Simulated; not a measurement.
# 1 ML Fe on Ru(0001), fcc site, 1 substrate layers: parallel and opposed starts

A self-consistent run ends on one state, which hangs on the start. Several orders of 1 ML Fe on Ru(0001), fcc site, 1 substrate layers are therefore started and their energies compared.

Main program and level: unnamed code; PBE; plane-wave spin-polarised DFT, collinear, PAW, relaxation of atoms; PAW set soft_1.

This is a report of a sequence of runs, with most program output left out.

## 1. Set-up

The cell holds 2 atoms: 1 Ru and 1 Fe. Its edges and angles: a = 2.706 Å, b = 2.706 Å, c = 16.094 Å, α = 90.0°, β = 90.0°, γ = 120.0°. pseudomorphic film on a typed substrate lattice, hard-sphere layer spacings, unrelaxed, 14 A of vacuum. Vacuum lies along c.

## 2. A first, coarse relaxation

The atoms that the input leaves free are moved downhill until their forces fall under the threshold; the cell stays fixed.

File input.yaml:

```yaml
crystal:
  lattice:
    - [2.7058, 0.0, 0.0]
    - [-1.3529, 2.343292, 0.0]
    - [0.0, 0.0, 16.094468]
  atoms:
    - { symbol: Ru, position: [0.0, 0.0, 0.434932] }
    - { symbol: Fe, position: [0.666667, 0.333333, 0.565068], spin: 2.8 }
magnetization:
  spin_polarized: true
kpoints:
  mp_grid: { grid: [10, 10, 1] }
hamiltonian:
  xc: pbe
  pseudopotentials: { kind: paw, paw: { folder: soft_1 } }
scf:
  occupations: { method: fermi_dirac, width: 0.1 }
  lower_state_search: "off"
relax:
  adjacent_minimum: "off"
  f_tol: 0.05
  max_steps: 40
```

On the command line:

```sh
$ dft run input.yaml --threads 4 --pin off --max-ram 8192MiB --backend cpu --events-out ev --progress --plain --runs-dir out
```

Run time: 6.7 s. Hardware: 4 threads of Arm Neoverse V2, shared host; peak memory 0.41 GiB.

Relaxation path:

| step | energy less that of the first step (eV) | largest force component (eV/Å) |
| --- | --- | --- |
| 1 | 0.0000 | 0.8804 |
| 2 | -0.0760 | 0.2913 |
| 3 | -0.0829 | 0.0256 |
| 4 | -0.0830 | 0.0258 |

The run keeps the 6 symmetry operations that it works with, so distortions that break them were not tested.

The atoms that moved most (Å):

| atom | dx | dy | dz | length |
| --- | --- | --- | --- | --- |
| Ru1 | 0.000 | 0.000 | 0.088 | 0.088 |
| Fe2 | 0.000 | 0.000 | -0.088 | 0.088 |

The relaxed structure:

```xyz
2
Lattice="2.7058 0.0000 0.0000 -1.3529 2.3433 0.0000 0.0000 0.0000 16.0945" Properties=species:S:1:pos:R:3
Ru    0.0000    0.0000    7.0879
Fe    1.3529    0.7811    9.0066
```

The relaxation ends 41 meV an atom lower, with a largest force component of 0.026 eV/Å.

## 3. Relaxing the structure

The relaxation goes on from the geometry reached so far.

input.yaml, the sections that differ from step 2:

```yaml
crystal:
  lattice:
    - [2.70580027, 0.0, 0.0]
    - [-1.35290013, 2.34329177, 0.0]
    - [0.0, 0.0, 16.094468]
  atoms:
    - { symbol: Ru, position: [0.0, 0.0, 0.44039368] }
    - { symbol: Fe, position: [0.66666667, 0.33333333, 0.55960632], spin: 2.8 }
kpoints:
  mp_grid: { grid: [14, 14, 1] }
relax:
  adjacent_minimum: "off"
  f_tol: 0.01
  max_steps: 60
# magnetization, hamiltonian, scf: as in step 2
```

Elapsed: 5.2 s, on 4 threads; peak memory 0.45 GiB; 20 s of CPU time.

Hardly anything moved in the relaxation; the energy changed by under 0.2 meV an atom.

## 4. Run 1 (ferro +)

The first start has every moment pointing the same way.

Edit input.yaml of step 3 so:

```diff
@@ -17,6 +17,6 @@
   occupations: { method: fermi_dirac, width: 0.1 }
-  lower_state_search: "off"
-relax:
-  adjacent_minimum: "off"
-  f_tol: 0.01
-  max_steps: 60
+checkpoint:
+  write: ground.run
+  compress: false
+  write_wavefunctions: false
+  write_every: 100000
```

Run time: 3.9 s. Hardware: 4 threads; peak memory 0.43 GiB; 14 s of CPU time.

Site moment by atom:

| atom | site moment (μB) |
| --- | --- |
| Ru1 | -0.27 |
| Fe2 | 2.35 |

The run ends ferromagnetic, with moments up to 2.35 μB.

## 5. Start 2: antiferro q=(0,1/2,0) +−

Wavevectors q are in fractions of the reciprocal vectors of the first cell as typed.

Opposed moments come next; the k mesh has the same density, so that energies compare.

The cell is doubled to 4 atoms to hold this order.

input.yaml, the sections that differ from step 4:

```yaml
crystal:
  lattice:
    - [2.70580027, 0.0, 0.0]
    - [-2.70580026, 4.68658354, 0.0]
    - [0.0, 0.0, 16.094468]
  atoms:
    - { symbol: Ru, position: [0.0, 0.0, 0.44039368] }
    - { symbol: Ru, position: [0.0, 0.5, 0.44039368] }
    - { symbol: Fe, position: [0.66666667, 0.166666665, 0.55960632], spin: 2.8 }
    - { symbol: Fe, position: [0.66666667, 0.666666665, 0.55960632], spin: -2.8 }
kpoints:
  mp_grid: { grid: [14, 7, 1] }
# magnetization, hamiltonian, scf, checkpoint: as in step 4
```

Wall time 8.9 s (4 threads); peak memory 0.68 GiB.

Site moment by atom:

| atom | site moment (μB) |
| --- | --- |
| Ru1 | 0.02 |
| Ru2 | -0.02 |
| Fe3 | 2.52 |
| Fe4 | -2.52 |

The run ends antiferromagnetic, with moments up to 2.52 μB, 42.2 meV an atom below the first run in free energy.

## 6. Ranking

Lowest of the starts tried; no proof of the ground state. Ranking, by row:

| typed order | final state | order kept | energy over the lowest (meV an atom) | energy (meV a magnetic atom) | largest moment (μB) | net moment (μB a cell) | atoms |
| --- | --- | --- | --- | --- | --- | --- | --- |
| antiferro q=(0,1/2,0) +- | antiferromagnetic | yes | 0 | 0 | 2.52 | 0 | 4 |
| ferro + | ferromagnetic | yes | 42.16 | 84.32 | 2.352 | 2.078 | 2 |

## 7. What came out

* lowest state found: antiferromagnetic (typed antiferro q=(0,1/2,0) +−)
* largest site moment in that state: 2.52 μB
* net moment a cell in that state: 0 μB
* next state: ferromagnetic, 84.3 meV a magnetic atom higher

**Reading.** Of the runs that finished, the antiferromagnetic state from the start «antiferro q=(0,1/2,0) +−» lies lowest, with moments up to 2.52 μB, 84 meV a magnetic atom below the next, a ferromagnetic state. A coupling run on the lowest state with moments reads a negative rotation (-130 meV a cell at q = (0.32, -0.45, 0.00) of its cell, a point of a coarse mesh), so another order, collinear or not, may lie lower; for orders in the ranking the self-consistent energies outweigh this reading.

**Limits.** Only free energies at a smearing of 0.1 eV are compared; with states at the Fermi level the differences shift at zero width. Only the starts of this study were tried, which is no proof of the ground state: further patterns and wavevectors are not in the ranking.

[Logs and program files are shortened in this print: banners, set-up blocks, solver, clock and traceback lines can be left out without a mark of their own.]

[Logs are printed without paths, hosts, clocks, repeated set-up lines and the standing remarks that a program may print on its own settings, such as how far it seeks lower states.]

[Hosts, paths, dates, database ids (printed as entryN), source tags and the programs' standing remarks are cut or masked in the printed files.]

[Where a cell is said to come from a database of computed structures, the database is the Materials Project.]
